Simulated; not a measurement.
**What ScI3 (model cell, started as ReO3 type) distorts into**

Which phase does ScI3 (model cell, started as ReO3 type) fall into along its unstable mode, and how much energy does it gain?

Main program and level: unnamed code; DFT PBEsol, scalar-relativistic, plane waves, PAW.

The structure was built from a prototype and need not be the compound's stable phase.

### 1. The starting structure

It takes space group Pm-3m (No. 221, cubic). Conventional cell: a = 5.676 Å, b = 5.676 Å, c = 5.676 Å, α = 90.00°, β = 90.00°, γ = 90.00°. Nearest to Sc lie 6 I at 2.84 Å. I has 2 Sc at 2.84 Å nearest. Farther neighbours and most contacts between anions are not listed.

As a file:

```cif
data_structure
_symmetry_space_group_name_H-M 'Pm-3m'
_symmetry_Int_Tables_number 221
_cell_length_a 5.6763
_cell_length_b 5.6763
_cell_length_c 5.6763
_cell_angle_alpha 90.000
_cell_angle_beta 90.000
_cell_angle_gamma 90.000
_cell_volume 182.89
loop_
_atom_site_label
_atom_site_type_symbol
_atom_site_symmetry_multiplicity
_atom_site_Wyckoff_symbol
_atom_site_fract_x
_atom_site_fract_y
_atom_site_fract_z
_atom_site_occupancy
Sc1 Sc 1 a 0.00000 0.00000 0.00000 1
I1 I 3 d 0.50000 0.00000 0.00000 1
```

### 2. Phonons on a q mesh

The cell comes from relaxations at this level that are not shown. Stability and thermal properties need the whole zone. Linear response on a 2×2×2 q mesh gives force constants as far as a supercell of that size would, and the tensors from the zone-centre run are typed in so that the long-range dipole term is interpolated apart.

Input file input.yaml:

```yaml
crystal:
  lattice:
    - [5.6762507146, 0.0, 0.0]
    - [0.0, 5.6762507146, 0.0]
    - [0.0, 0.0, 5.6762507146]
  atoms:
    - { symbol: Sc, position: [0.0, 0.0, 0.0] }
    - { symbol: I, position: [0.5, 0.0, 0.0] }
    - { symbol: I, position: [0.0, 0.5, 0.0] }
    - { symbol: I, position: [0.0, 0.0, 0.5] }
kpoints:
  mp_grid: { grid: [6, 6, 6] }
hamiltonian:
  xc: pbesol
scf:
  occupations: { method: fixed }
output:
  eigenvalues: true
phonons:
  method: dfpt
  qmesh: [2, 2, 2]
  temperatures: { t_max: 1000, t_step: 50 }
  qpath:
    path:
      - [[0.0, 0.0, 0.0], [0.0, 0.5, 0.0], [0.5, 0.5, 0.0], [0.0, 0.0, 0.0], [0.5, 0.5, 0.5], [0.0, 0.5, 0.0]]
      - [[0.5, 0.5, 0.5], [0.5, 0.5, 0.0]]
    npoints: 10
  non_analytic_term:
    high_frequency_dielectric_tensor: [[6.0054, 0.0, 0.0], [0.0, 6.0054, 0.0], [0.0, 0.0, 6.0054]]
    born_effective_charges:
      - { species: Sc, tensor: [[5.7424, 0.0, 0.0], [0.0, 5.7424, 0.0], [0.0, 0.0, 5.7424]] }
      - { species: I, tensor: [[-4.7165, 0.0, 0.0], [0.0, -0.5129, 0.0], [0.0, 0.0, -0.5129]] }
      - { species: I, tensor: [[-0.5129, 0.0, 0.0], [0.0, -4.7165, 0.0], [0.0, 0.0, -0.5129]] }
      - { species: I, tensor: [[-0.5129, 0.0, 0.0], [0.0, -0.5129, 0.0], [0.0, 0.0, -4.7165]] }
    source: "zone-centre run at this cell"
```

Launch:

```
> dft run input.yaml --threads 4 --pin off --max-ram 7168MiB --backend cpu --events-out ev --progress --plain --runs-dir out
```

Numbers of over 12 decimals in the logs are rounded to 6 here.

Output:

```text
Engine: dft, x86_64-unknown-linux-gnu
Pseudopotentials: kind: paw
Pseudopotential: Sc, paw, valence charge 11, recommended cutoff 420 eV (normal), Sc.paw
Pseudopotential: I, paw, valence charge 17, recommended cutoff 420 eV (normal), I.paw
Functional definition: PBEsol
  exchange = pbesol_x
  correlation = pbesol_c
Crystal: 4 atoms, lattice volume = 182.888 Å³
Basis set: ecut = 420 eV, 3575 PW (Γ), exchange–correlation on 80×80×80 points (8 copies of the dense FFT grid, shifted against one another)
Bands: 38, of which v1, the nominal top of the filled ones, is band 31 counted from 1 (30 counted from 0)
Symmetry: 48 space group operations
k-points: 20 of 216
Non-local potential: Sc, projectors of the file, l = 0: 3, l = 1: 2, l = 2: 3, l = 3: 1
Non-local potential: I, projectors of the file, l = 0: 2, l = 1: 2, l = 2: 2, l = 3: 2
PAW form: soft (Blöchl's): semilocal exchange-correlation on the pseudo side does not see the compensation charge
PAW frozen core: Sc, regenerated for the run's functional, and the local potential with it (the file was generated under x = pbe(κ = 0.804, μ = 0.219515), c = pbe(β = 0.066725))
PAW frozen core: I, regenerated for the run's functional, and the local potential with it (the file was generated under x = pbe(κ = 0.804, μ = 0.219515), c = pbe(β = 0.066725))
PAW one-centre angular grid: Sc, 590 points (default); XC on 64 Gauss nodes
PAW one-centre angular grid: I, 590 points (default); XC on 64 Gauss nodes
Initial density: superposition of atomic densities (neutral atoms: chi_scale 0, normalization atom), corrected by the library's trained network
Initial wavefunctions: pseudopotential atomic-orbital guess
Functional: x = pbesol(κ = 0.804, μ = 0.123457), c = pbesol(β = 0.046)
SCF iter   1: F=—  HF=-24412.445090 eV  |F-HF|=—  |Δ(HF+E_count)|=         —  Δρ=2.31e-3  dr2=1.51e-2  ethr=1.77e-3  ⟨swp⟩=5.0  Hψ=2727  notcnv=0  defer=78
preconditioner: auto → Resta (q_TF=auto, 2.278 Å⁻¹)  ε∞=4.0  [insulator: Δε(μ)=1.044 eV  Ē_g=7.728 eV  n_scr=32 (ndim 8)  ℏωp=13.5 eV  f_vac=0.269  ε∞_Penn≈4.0  vacuum switching on, ρ_ref=4.3e-3 e/Å³]
SCF iter   2: F=—  HF=-24412.441476 eV  |F-HF|=—  |Δ(HF+E_count)|=   3.61e-3  Δρ=1.36e-3  dr2=4.00e-3  ethr=2.43e-5  ⟨swp⟩=2.5  Hψ=1074  notcnv=0  defer=94
SCF iter   3: F=—  HF=-24412.441711 eV  |F-HF|=—  |Δ(HF+E_count)|=   2.35e-4  Δρ=4.79e-4  dr2=5.53e-4  ethr=6.46e-6  ⟨swp⟩=2.8  Hψ=1413  notcnv=0  defer=91
SCF iter   4: F=—  HF=-24412.441690 eV  |F-HF|=—  |Δ(HF+E_count)|=   2.03e-5  Δρ=1.61e-4  dr2=8.53e-5  ethr=8.91e-7  ⟨swp⟩=2.0  Hψ=1128  notcnv=0  defer=94
SCF iter   5: F=—  HF=-24412.441831 eV  |F-HF|=—  |Δ(HF+E_count)|=   1.41e-4  Δρ=1.17e-4  dr2=3.75e-5  ethr=1.38e-7  ⟨swp⟩=2.0  Hψ=1318  notcnv=0  defer=74
SCF iter   6: F=—  HF=-24412.441831 eV  |F-HF|=—  |Δ(HF+E_count)|=   1.52e-7  Δρ=2.80e-5  dr2=2.63e-6  ethr=6.05e-8  ⟨swp⟩=2.6  Hψ=1286  notcnv=0  defer=70
SCF iter   7: F=—  HF=-24412.441836 eV  |F-HF|=—  |Δ(HF+E_count)|=   5.05e-6  Δρ=5.30e-6  dr2=1.79e-7  ethr=4.25e-9  ⟨swp⟩=3.0  Hψ=1274  notcnv=0  defer=70
SCF iter   8: F=—  HF=-24412.441837 eV  |F-HF|=—  |Δ(HF+E_count)|=   2.42e-7  Δρ=2.22e-6  dr2=1.64e-8  ethr=2.89e-10  ⟨swp⟩=2.0  Hψ=950  notcnv=0  defer=70
SCF iter   9: F=—  HF=-24412.441837 eV  |F-HF|=—  |Δ(HF+E_count)|=   2.66e-9  Δρ=4.14e-7  dr2=3.35e-10  ethr=2.64e-11  ⟨swp⟩=2.2  Hψ=1141  notcnv=0  defer=70
SCF iter  10: F=-24412.441837 eV  HF=-24412.441837 eV  |F-HF|=7.28e-12  |Δ(HF+E_count)|=  5.09e-11  Δρ=3.51e-8  dr2=4.60e-12  ethr=1.00e-12  ⟨swp⟩=15.2  Hψ=5255  notcnv=0
SCF 1 converged in 10 iterations: F = -24412.441837 eV  dr2 = 4.60e-12
  greatest PAW one-centre occupation: 0.999 electrons in one spin orbital (limit 2), on the I atom at site 1 (counted from 0), in its partial waves of l = 2
NSCF: frozen V_eff on 20 k-points
NSCF: frozen V_eff on 64 k-points
DFPT response loops at q = (0, 0, 0) (fractional): preconditioner auto → none (the input reference at scf.mixing.eps_inf says where Resta's filter doesn't serve); β = 0.50; Broyden in place of MSR1
NSCF: frozen V_eff on 128 k-points
DFPT response loops at q = (0, 0, -0.5) (fractional): mixed as the last ones told, above
NSCF: frozen V_eff on 128 k-points
DFPT response loops at q = (0, -0.5, -0.5) (fractional): mixed as the last ones told, above
NSCF: frozen V_eff on 128 k-points
DFPT response loops at q = (-0.5, -0.5, -0.5) (fractional): mixed as the last ones told, above
SCF converged after 10 iterations
Free energy (F): -24412.441837 eV
Harris-Foulkes:  -24412.441837 eV  (|F-HF|=7.28e-12)
Internal energy: -24412.441837 eV  (E = F + TS)
E sigma→0 (E₀):  -24412.441837 eV
Fermi energy:    3.370011 eV
--- Per-component energies (eV) ---
  E_band       = -1490.700212
  E_kinetic    = 828.260916
  E_local      = -8663.255306  (includes V_loc(G=0)·N_el)
  E_nonlocal   = -183.069294
  E_hartree    = 4204.737087
  E_xc         = -484.250295
  E_vxc        = -513.059038  (∫ρ·V_xc dr)
  E_paw        = -15142.815796  (= ΣΔE_a)
  E_vpaw       = -1369.051835  (= ΣTr[D̂ρ^β])
  E_aug_tail   = 0.000087  (compensation charges beyond the density's cutoff)
  E_ewald      = -4973.414686
  E_core_change = 1.365451  (= ΣΔE_core)
  E_smearing   = -0.000000  (= −TS)
  E_closure    = -0.000000  (closes the sum)
  Σ components = -24412.441837   (vs F -24412.441837, Δ=0.00e0)
--- Band table (eV; the first three rows and the last of 20) ---
  k-point 0: bands = [... 27 lower, 2.4247, 2.7970, 2.7970, 2.7970, 4.4623, 4.4623, 4.4623, 5.2475, ... 3 higher]
  k-point 1: bands = [... 27 lower, 2.3735, 2.3807, 2.7022, 2.7022, 4.4665, 4.7774, 4.7774, 5.2482, ... 3 higher]
  k-point 2: bands = [... 27 lower, 1.8362, 2.2758, 2.6627, 2.6627, 4.4750, 5.2495, 5.2871, 5.2871, ... 3 higher]
  k-point 19: bands = [... 27 lower, 0.6036, 3.3700, 3.3700, 3.3700, 5.7361, 5.7361, 5.7361, 8.0551, ... 3 higher]
--- Phonons (Γ-DFPT): 3 representative perturbations + reference (Σ response iterations 9) ---
  ASR residual: 9.745e-5 → 0.000e0 eV/Å²; symmetrization residual: 1.864e-5 eV/Å²
  ASR residual per site (eV/Å²): 9.74e-5 3.97e-5 3.97e-5 3.97e-5
  Γ frequencies (cm⁻¹): 0.00 0.00 0.00 31.49 31.49 31.49 38.71 38.71 38.71 138.35 138.35 138.35
--- Phonons (arbitrary-q DFPT): 4 irreducible q on the 2×2×2 mesh ---
  q = [0.0000, 0.0000, 0.0000] (star 1, of the zone-centre solve; hermiticity 7.69e-6, symmetrization 3.06e-11): -0.00 -0.00 0.00 31.49 31.49 31.49 38.71 38.71 38.71 138.35 138.35 138.35
  q = [0.0000, 0.0000, -0.5000] (star 3, 7 solved perturbations in 400 linear systems a pass and spin channel, the states on 64 of 216 k-point pairs; hermiticity 4.61e-6, symmetrization 7.61e-12): 23.28 23.28 34.30 41.31 41.31 42.41 47.00 47.00 138.68 138.68 141.35 208.01
  q = [0.0000, -0.5000, -0.5000] (star 3, 7 solved perturbations in 400 linear systems a pass and spin channel, the states on 64 of 216 k-point pairs; hermiticity 5.87e-6, symmetrization 6.11e-12): -29.69 38.69 38.69 41.25 41.25 54.54 61.89 97.15 139.23 150.50 214.35 214.35
  q = [-0.5000, -0.5000, -0.5000] (star 1, 3 solved perturbations in 144 linear systems a pass and spin channel, the states on 64 of 216 k-point pairs; hermiticity 6.08e-13, symmetrization 1.61e-11): -29.66 -29.66 -29.66 61.79 61.79 61.79 90.79 90.79 158.56 222.02 222.02 222.02
  sum rule: each row above includes the acoustic sum rule's correction from the zone centre's row sums; it moved no ω² by more than (0.77 cm⁻¹)²
  mesh force constants: q→R imaginary residual 3.51e-46; ASR residual 9.745e-5 → 0.000e0 eV/Å²; symmetrization residual 9.770e-15 eV/Å²
  interpolated dispersion: 63 rows × 12 modes
  density of states and harmonic sums: on the 12×12×12 q-mesh, interpolated from the force constants of a 2×2×2 supercell (with the dipole–dipole term of supplied tensors)
  largest difference from the sums on the solved wave vectors: F 3.32e-2 eV, S 4.93e-5 and C_V 1.59e-5 eV/K
  zero-point energy: 0.063168 eV/cell   skipped modes (ω ≤ 0): 84, of them read as no rigid motion or as one in doubt: 81 (9.375e-1 modes/cell left out, lowest -29.69 cm⁻¹)   left out of the sums: 7.83e-2 of the cell's modes: C_V's classical limit lies that fraction below 3 k_B per atom; for a crystal, a wire or a layer, F and S can be off by more, and a phonons.interpolated_qmesh denser along its periods is the remedy for the sampling
```

Wall time 93 s (4 threads of Intel Xeon 6975P-C (Granite Rapids), shared host); peak memory 1.5 GiB.

The column dr2 measures how far the density is from self-consistency, as an energy; F and HF (Harris–Foulkes) agree once it is small.

This step gave:

```yaml
gap_on_the_k_mesh: 1.092 eV
volume_per_atom: 45.72 Å³
sum_rule_residual_before_enforcement: 9.74e-5 eV/Å²
lowest_frequency_on_the_path: -29.69 cm⁻¹
point_group: m-3m
highest_frequency_on_the_path_or_at_a_solved_wavevector: 238.8 cm⁻¹
highest_optical_mode_at_the_zone_centre_no_lo_to_term: 138.3 cm⁻¹
lowest_optical_zone_centre_mode: 31.49 cm⁻¹
lowest_mode_on_the_q_mesh_acoustic_modes_at_gamma_apart: -29.69 cm⁻¹
```

Frequencies (cm⁻¹) solved at each irreducible wavevector; negative means imaginary. Frequencies by wavevector, by row:

| q in reciprocal lattice units | star | mode 1 | mode 2 | mode 3 | mode 4 | mode 10 | mode 11 | mode 12 |
| --- | --- | --- | --- | --- | --- | --- | --- | --- |
| 0 0 0 | 1 | 0 | 0 | 0 | 31.5 | 138.3 | 138.3 | 138.3 |
| 0 0 -0.5 | 3 | 23.3 | 23.3 | 34.3 | 41.3 | 138.7 | 141.3 | 208 |
| 0 -0.5 -0.5 | 3 | -29.7 | 38.7 | 38.7 | 41.2 | 150.5 | 214.3 | 214.3 |
| -0.5 -0.5 -0.5 | 1 | -29.7 | -29.7 | -29.7 | 61.8 | 222 | 222 | 222 |

Interpolated from a 2×2×2 q mesh, with the LO-TO term (at Γ the limit along the path; where Γ stands inside the path, tables give the limit on arrival). The phonon branches at the labelled points (cm⁻¹):

| point | branch 1 | branch 2 | branch 3 | branch 4 | branch 9 | branch 10 | branch 11 | branch 12 |
| --- | --- | --- | --- | --- | --- | --- | --- | --- |
| Γ | 0 | 0 | 0 | 32 | 67 | 138 | 138 | 239 |
| halfway | 19 | 19 | 33 | 35 | 101 | 138 | 138 | 227 |
| X | 23 | 23 | 34 | 41 | 139 | 139 | 141 | 208 |
| halfway | -12 | 33 | 33 | 39 | 130 | 139 | 184 | 209 |
| M | -30 | 39 | 39 | 41 | 139 | 150 | 214 | 214 |
| halfway | 11 | 29 | 32 | 36 | 108 | 139 | 154 | 221 |
| Γ | 0 | 0 | 0 | 32 | 67 | 138 | 138 | 239 |
| halfway | 11 | 11 | 13 | 50 | 115 | 161 | 161 | 218 |
| R | -30 | -30 | -30 | 62 | 159 | 222 | 222 | 222 |
| halfway | -14 | -8 | 12 | 50 | 131 | 169 | 195 | 213 |
| X | 23 | 23 | 34 | 41 | 139 | 139 | 141 | 208 |
| jump to R | -30 | -30 | -30 | 62 | 159 | 222 | 222 | 222 |
| halfway | -30 | -11 | -11 | 56 | 145 | 185 | 218 | 218 |
| M | -30 | 39 | 39 | 41 | 139 | 150 | 214 | 214 |

Symmetry leaves 4 wavevectors to solve. The lowest mode among them, the acoustic zeros apart, lies at q = (0, -0.5, -0.5) and is imaginary, 29.7i cm⁻¹, so the energy falls along it.

### 3. The mode frozen in, largest atomic shift 0 Å

The mode followed lies at q = (-0.5, -0.5, -0.5) with frequency 29.7i cm⁻¹ and is 3-fold degenerate, the softest among the wavevectors solved. At small amplitude the distorted cell has space group no. 74 by a symmetry search on the positions. The undistorted cell that holds it gives the zero of energy on the same k mesh.

System of this step: ScI3 (model cell, started as ReO3 type). The structure is cubic, space group Pm-3m (No. 221). Conventional cell: a = 5.676 Å, b = 5.676 Å, c = 5.676 Å, α = 90.00°, β = 90.00°, γ = 90.00°. Nearest to Sc lie 6 I at 2.84 Å. Nearest to I lie 2 Sc at 2.84 Å. Farther neighbours and most contacts between anions are not listed.

Input file input.yaml:

```yaml
crystal:
  lattice:
    - [5.6762507146, 5.6762507146, 0.0]
    - [5.6762507146, 0.0, 5.6762507146]
    - [5.6762507146, 0.0, -5.6762507146]
  atoms:
    - { symbol: Sc, position: [0.0, 0.5, 0.5] }
    - { symbol: Sc, position: [0.0, 0.0, 0.0] }
    - { symbol: I, position: [0.0, 0.25, 0.25] }
    - { symbol: I, position: [0.0, 0.75, 0.75] }
    - { symbol: I, position: [0.5, 0.25, 0.25] }
    - { symbol: I, position: [0.5, 0.75, 0.75] }
    - { symbol: I, position: [0.0, 0.25, 0.75] }
    - { symbol: I, position: [0.0, 0.75, 0.25] }
kpoints:
  mp_grid: { grid: [6, 6, 6] }
hamiltonian:
  xc: pbesol
scf:
  occupations: { method: gaussian, width: 0.02 }
output:
  forces: true
  stress: true
  eigenvalues: true
```

Output:

```text
[...]
Crystal: 8 atoms, lattice volume = 365.776 Å³
Basis set: ecut = 420 eV, 7119 PW (Γ), exchange–correlation on 108×108×108 points (8 copies of the dense FFT grid, shifted against one another)
Bands: 75, of which v1, the nominal top of the filled ones, is band 62 counted from 1 (61 counted from 0)
Symmetry: 96 space group operations
[...]
k-points: 16 of 216
[...]
k-point 0: bands = [... 58 lower, 2.7970, 3.3700, 3.3700, 3.3700, 4.4626, 4.4626, 4.4626, 5.2479, ... 6 higher]
  k-point 1: bands = [... 58 lower, 2.7078, 3.2410, 3.2410, 3.2929, 4.6132, 4.6314, 4.6314, 5.4097, ... 6 higher]
  k-point 2: bands = [... 58 lower, 2.6418, 2.9588, 2.9588, 3.0952, 4.8832, 4.9577, 4.9577, 5.4409, ... 6 higher]
  k-point 15: bands = [... 58 lower, 2.3761, 2.4064, 2.6115, 3.1496, 4.7898, 5.2929, 5.3863, 5.4390, ... 6 higher]
[key lines of the parts left out:]
SCF converged after 8 iterations
Free energy (F): -48824.883920 eV
Fermi energy:    3.916306 eV
P = ⅓ Tr σ = 0.0006 GPa (0.006 kbar)
```

Wall time 2.8 s (4 threads); peak memory 1.1 GiB.

Numbers from this step:

- pressure: 5.55e-4 GPa
- gap on the k-mesh: 1.093 eV
- energy from the undistorted cell: 0 meV/atom

At this level the gap is 1.09 eV on the k-mesh of the self-consistent run, which can miss the band edges.

### 4. The mode frozen in, largest atomic shift 0.6 Å

The atoms are moved along the unstable eigenvector, the largest shift by 0.6 Å, with the cell fixed.

input.yaml, the sections that differ from step 3:

```yaml
crystal:
  lattice:
    - [5.6762507146, 5.6762507146, 0.0]
    - [5.6762507146, 0.0, 5.6762507146]
    - [5.6762507146, 0.0, -5.6762507146]
  atoms:
    - { symbol: Sc, position: [0.0, 0.5, 0.5] }
    - { symbol: Sc, position: [0.0, 0.0, 0.0] }
    - { symbol: I, position: [0.0, 0.2126281422, 0.2873718578] }
    - { symbol: I, position: [0.0, 0.7873718578, 0.7126281422] }
    - { symbol: I, position: [0.5, 0.2126281422, 0.2873718578] }
    - { symbol: I, position: [0.5, 0.7873718578, 0.7126281422] }
    - { symbol: I, position: [-0.0747437155, 0.3247437155, 0.8247437155] }
    - { symbol: I, position: [0.0747437155, 0.6752562845, 0.1752562845] }
# kpoints, hamiltonian, scf, output: as in step 3
```

Output:

```text
[...]
Crystal: 8 atoms, lattice volume = 365.776 Å³
Basis set: ecut = 420 eV, 7119 PW (Γ), exchange–correlation on 108×108×108 points (8 copies of the dense FFT grid, shifted against one another)
Bands: 75, of which v1, the nominal top of the filled ones, is band 62 counted from 1 (61 counted from 0)
Symmetry: 8 space group operations
[...]
k-points: 46 of 216
[...]
k-point 0: bands = [... 58 lower, 2.8527, 2.8590, 3.1095, 3.2754, 4.5147, 4.5242, 4.5928, 5.1038, ... 6 higher]
  k-point 1: bands = [... 58 lower, 2.7587, 2.9097, 3.0731, 3.2236, 4.6301, 4.6547, 4.7061, 5.2198, ... 6 higher]
  k-point 2: bands = [... 58 lower, 2.6967, 2.8405, 2.9684, 3.0528, 4.8778, 4.9027, 4.9507, 5.3399, ... 6 higher]
  k-point 45: bands = [... 58 lower, 2.4616, 2.4795, 2.5505, 2.9117, 4.7906, 5.1375, 5.1884, 5.2509, ... 6 higher]
[key lines of the parts left out:]
SCF converged after 9 iterations
Free energy (F): -48825.080354 eV
Fermi energy:    3.910919 eV
P = ⅓ Tr σ = -1.1307 GPa (-11.307 kbar)
```

The job ended after 8.2 s (4 threads; peak memory 1.5 GiB).

This step gave:

```yaml
pressure: -1.131 GPa
gap_on_the_k_mesh: 1.188 eV
energy_from_the_undistorted_cell: -24.55 meV/atom
```

The energy, extrapolated to zero smearing, is -24.55 meV/atom against the undistorted cell.

The run ends at a pressure of -1.13 GPa, with forces up to 0.085 eV/Å.

### 5. Energy along the mode, all amplitudes (two of the runs are shown above)

An imaginary frequency means negative curvature, so the energy should fall and then rise again as anharmonic terms take over.

This step gave:

| Quantity | Value |
| --- | --- |
| depth at the lowest point sampled | 24.55 meV/atom |
| largest atomic shift at that point | 0.6 Å |

Table of energy from the parent by largest atomic shift:

| largest atomic shift (Å) | energy from the parent (meV/atom) |
| --- | --- |
| 0.000 | 0 |
| 0.040 | -0.164 |
| 0.080 | -0.652 |
| 0.140 | -1.97 |
| 0.220 | -4.72 |
| 0.320 | -9.43 |
| 0.450 | -16.7 |
| 0.600 | -24.6 |

Displacement at unit largest shift by atom:

| atom | x (Å) | y (Å) | z (Å) | size |
| --- | --- | --- | --- | --- |
| Sc1 | 0.000 | 0.000 | 0.000 | 0.000 |
| Sc2 | 0.000 | 0.000 | 0.000 | 0.000 |
| I3 | 0.000 | 0.000 | -0.707 | 0.707 |
| I4 | 0.000 | 0.000 | 0.707 | 0.707 |
| I5 | 0.000 | 0.000 | -0.707 | 0.707 |
| I6 | 0.000 | 0.000 | 0.707 | 0.707 |
| I7 | 0.707 | -0.707 | 0.000 | 1.000 |
| I8 | -0.707 | 0.707 | 0.000 | 1.000 |

The lowest of the steps tried is the last one, at 0.6 Å, 24.6 meV/atom below the parent; the bottom of the well need not coincide with a step.

[end of part 1 of 2]

[Logs are printed without paths, hosts, clocks, repeated set-up lines and the standing remarks that a program may print on its own settings, such as how far it seeks lower states.]

[Hosts, paths, dates, database ids (printed as entryN), source tags and the programs' standing remarks are cut or masked in the printed files.]
